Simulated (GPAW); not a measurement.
**GaAs (honeycomb monolayer): changed settings of a GW run in GPAW**

A base run on GaAs (honeycomb monolayer), then changed inputs.

Main program and level: GPAW 26.7.0; LDA and many-body steps on it, plane waves.

## (1) The structure

The cell holds 2 atoms: 1 Ga and 1 As. Cell: a = 3.972 Å, b = 3.972 Å, c = 11.400 Å, α = 90.0°, β = 90.0°, γ = 120.0°. Vacuum lies along c.

As a file:

```cif
data_structure
_symmetry_space_group_name_H-M 'P 1'
_symmetry_Int_Tables_number 1
_cell_length_a 3.9722
_cell_length_b 3.9722
_cell_length_c 11.4000
_cell_angle_alpha 90.000
_cell_angle_beta 90.000
_cell_angle_gamma 120.000
_cell_volume 155.78
loop_
_atom_site_label
_atom_site_type_symbol
_atom_site_fract_x
_atom_site_fract_y
_atom_site_fract_z
_atom_site_occupancy
Ga1 Ga 0.33333 0.66667 0.47502 1
As2 As 0.66667 0.33333 0.52498 1
```

The structure was relaxed with LDA. The runs that relaxed it are not among those shown.

## (2) Base

This step: GPAW 26.7.0; G0W0 on LDA, plane waves, PAW.

G0W0 replaces the xc potential by the self-energy, built once from these orbitals. Only a window of levels is corrected, while the sums run over the empty bands that the input names.

run.py reads:

```python
import json
import numpy as np
from gpaw.mpi import world
from gpaw.response.g0w0 import G0W0

gw = G0W0('full.gpw',
    filename='gw',
    kpts=[0, 6],
    bands=(2, 6),
    ecut=30,
    nbands=58,
    truncation='2D',
    integrate_gamma='sphere',
    q0_correction=True,
    frequencies={'type': 'nonlinear', 'domega0': 0.15, 'omega2': 15.0},
    eta=0.1,
    nblocksmax=True)
gw.calculate()
res = {mode: {k: v for k, v in r.items() if k != 'sigma_eskwn'}
       for mode, r in gw.all_results.items()}

if world.rank == 0:
    with open('result.json', 'w') as f:
        json.dump(res, f, default=lambda x: x.tolist())
```

Started as:

```
$ mpirun -n 4 gpaw python run.py
```

Numbers of over 12 decimals in the logs are rounded to 6 here.

Output:

```text
Using integrator: PointIntegrator
NonLinearFrequencyDescriptor(from 0.000 to 41.554 eV, 130 points)
Nonperiodic BCs:  [False False  True]
Using integrator: PointIntegrator
NonLinearFrequencyDescriptor(from 0.000 to 41.554 eV, 130 points)
Nonperiodic BCs:  [False False  True]
Applying analytical 2D correction to W:
    Evaluating Gamma point contribution to W on a 13x13x1 grid
  ___  _ _ _
 |   || | | |
 | | || | | |
 |__ ||_____|
 |___|

BZ k-points: Symmetries present (total): 6

  [... matrices ...]
81 k-points: 9 x 9 x 1 Monkhorst-Pack grid
12 k-points in the irreducible part of the Brillouin zone
       k-points in crystal coordinates                weights
   0:     0.00000000    0.00000000    0.00000000          1/81
   1:     0.11111111    0.00000000    0.00000000          6/81
   2:     0.22222222   -0.11111111    0.00000000          6/81
   3:     0.22222222    0.00000000    0.00000000          6/81
   4:     0.33333333   -0.11111111    0.00000000         12/81
   5:     0.33333333    0.00000000    0.00000000          6/81
   6:     0.33333333    0.33333333    0.00000000          2/81
   7:     0.44444444   -0.22222222    0.00000000          6/81
   8:     0.44444444   -0.11111111    0.00000000         12/81
   9:     0.44444444    0.00000000    0.00000000          6/81
          ...
  11:     0.44444444    0.44444444    0.00000000          6/81

Distributing spins, k-points and bands (1 x 2 x 4) over 1 process
Number of blocks: 4

Quasi particle states:
k-points (IBZ indices): [0, 6]
Band range: (2, 6)
  [... matrices ...]
Computational parameters:
Plane wave cut-off: 30 eV
Number of bands: 58
Coulomb cutoff: 2D
Broadening: 0.1 eV

fxc modes: GW
Kernel: RPA
Using full-frequency real axis integration
Summing all q:

Calculating screened Coulomb potential
2D Coulomb truncation
NonLinearFrequencyDescriptor(from 0.000 to 41.554 eV, 130 points)
Removing empty qpoint cache files...

Calculating chi0 body with:
    Ground state adapter containing:
    Number of spins: 1
    Number of kpoints: 81
    Number of irreducible kpoints: 12
    Number of completely occupied states: 4
    Number of partially occupied states: 4
    Occupied states memory: 1.3671875 M / cpu

    Linear response parametrization:
    q_c: [0.0, 0.0, 0.0]
    Number of frequency points: 130
    Planewave cutoff: 30.0
    Number of bands: 58
    Number of planewaves: 53
    Broadening (eta): 0.1
    comm.size: 4
    kncomm.size: 1
    blockcomm.size: 4

    Memory estimate of potentially large arrays:
        chi0_wGG: 1.393013 M / cpu
Integrating chi0 body.

Symmetries of q_c:
    Direct symmetries (Uq -> q): 6
    Indirect symmetries (TUq -> q): 6
In total 12 allowed symmetries.

  [... matrices ...]
12 groups of equivalent kpoints. 85.185185% reduction.

Integral kind: spectral function
Integrating chi0 head and wings.

Symmetries of q_c:
    Direct symmetries (Uq -> q): 6
    Indirect symmetries (TUq -> q): 6
In total 12 allowed symmetries.

  [... matrices ...]
12 groups of equivalent kpoints. 85.185185% reduction.

Integral kind: spectral function wings

Calculating chi0 body with:
    Ground state adapter containing:
    Number of spins: 1
    Number of kpoints: 81
    Number of irreducible kpoints: 12
    Number of completely occupied states: 4
    Number of partially occupied states: 4
    Occupied states memory: 1.3671875 M / cpu

[... the further q-points ...]

Results:
f:      Occupation numbers
eps:     KS-eigenvalues [eV]
vxc:     KS vxc [eV]
exx:     Exact exchange [eV]
sigma:   Self-energies [eV]
dsigma:  Self-energy derivatives
Z:       Renormalization factors
qp:      QP-energies [eV]

k-point 0 (0): (0.000, 0.000, 0.000)                GW
band       f     eps     vxc     exx   sigma  dsigma       Z      qp
                                                                   GW
   2   1.000  -2.784 -15.111 -16.377   1.412  -0.360   0.735  -2.677
   3   1.000  -2.784 -15.111 -16.377   1.412  -0.360   0.735  -2.677
   4   0.000  -1.397 -14.695 -10.674  -2.029  -0.342   0.745   0.088
   5   0.000   0.805  -6.771  -3.593  -2.313  -0.334   0.749   1.453

k-point 1 (6): (0.333, 0.333, 0.000)                GW
band       f     eps     vxc     exx   sigma  dsigma       Z      qp
                                                                   GW
   2   1.000  -6.023 -12.438 -15.205   2.598  -0.546   0.647  -6.131
   3   1.000  -2.668 -12.634 -14.051   1.289  -0.412   0.708  -2.758
   4   0.000  -0.846 -10.670  -6.852  -2.387  -0.394   0.717   0.181
   5   0.000   2.746  -7.829  -3.921  -3.029  -0.345   0.743   3.399
```

It took 40 s on 4 MPI ranks of Arm Neoverse V1, shared host; peak memory 1.6 GiB.

This step gave:

* G0W0 gap on the points computed: 2.765 eV
* least direct G0W0 gap on the computed points: 2.765 eV
* Z at the valence top: 0.7355
* Z at the conduction bottom: 0.7452
* starting gap on the mesh: 1.271 eV
* k of the valence top: 0, 0, 0
* k of the conduction bottom: 0, 0, 0

The gap on the mesh goes from 1.27 eV to 2.76 eV, a correction of +1.49 eV.

## (3) Bands and relbands together

Edit run.py of step 2 so:

```diff
@@ -9,4 +9,4 @@
     bands=(2, 6),
-    ecut=30,
-    nbands=58,
+    ecut=40,
+    nbands=89,
     truncation='2D',
@@ -16,3 +16,4 @@
     eta=0.1,
-    nblocksmax=True)
+    nblocksmax=True,
+    relbands=(-1, 1))
 gw.calculate()
```

Started as:

```
$ mpirun -n 4 gpaw python run.py
```

Output:

```text
Using integrator: PointIntegrator
NonLinearFrequencyDescriptor(from 0.000 to 53.527 eV, 145 points)
Nonperiodic BCs:  [False False  True]
Using integrator: PointIntegrator
NonLinearFrequencyDescriptor(from 0.000 to 53.527 eV, 145 points)
Nonperiodic BCs:  [False False  True]

--- the script ended with ---
ValueError: Use bands or relbands!
```

Elapsed: 13 s, on 4 MPI ranks; peak memory 0.61 GiB.

The run stopped with an error after 13 s.

The program's words: ValueError: Use bands or relbands!

The fault put into this input: bands and relbands together.

## (4) Side by side

Times are wall times on 4 MPI ranks of Arm Neoverse V1, shared host, good to a factor of about two.

| run | mesh | bands | screening cutoff (eV) | DFT gap (eV) | gap on the mesh (eV) | direct (eV) | time |
| --- | --- | --- | --- | --- | --- | --- | --- |
| base | 9×9×1 | 58 | 30 | 1.271 | 2.765 | 2.765 | 40 s |

## (5) Summary of results

```yaml
base: 2.765 eV
known_limits: not at the basis limit; no spin-orbit coupling
```

**Reading.** Bands and cutoff are finite, so the gap is not at the basis limit. The miss can reach some tenths of an eV and take either sign; the mesh is an error of its own. These stock PAW sets were not made for GW; the filled d or f shell of As and Ga lies in the frozen core, which bears on start and correction. In the G0W0 run levels were corrected at 2 k points alone, so a gap called «on the mesh» is the least over those, and an edge elsewhere would be missed. Mesh or cutoff lie under what a gap needs, so these runs test behaviour and cost; their gaps are not to be quoted. The many-body steps are scalar-relativistic: spin-orbit coupling is not in them.

[Paths, hosts, dates, memory and timing lines, banners, echoed tables and standing remarks are left out of the program output.]

[Logs are printed without paths, hosts, clocks, repeated set-up lines and the standing remarks that a program may print on its own settings, such as how far it seeks lower states.]

[Runs of the session that timed out or met a known fault of the program may be left out.]

[Hosts, paths, dates, database ids (printed as entryN), source tags and the programs' standing remarks are cut or masked in the printed files.]
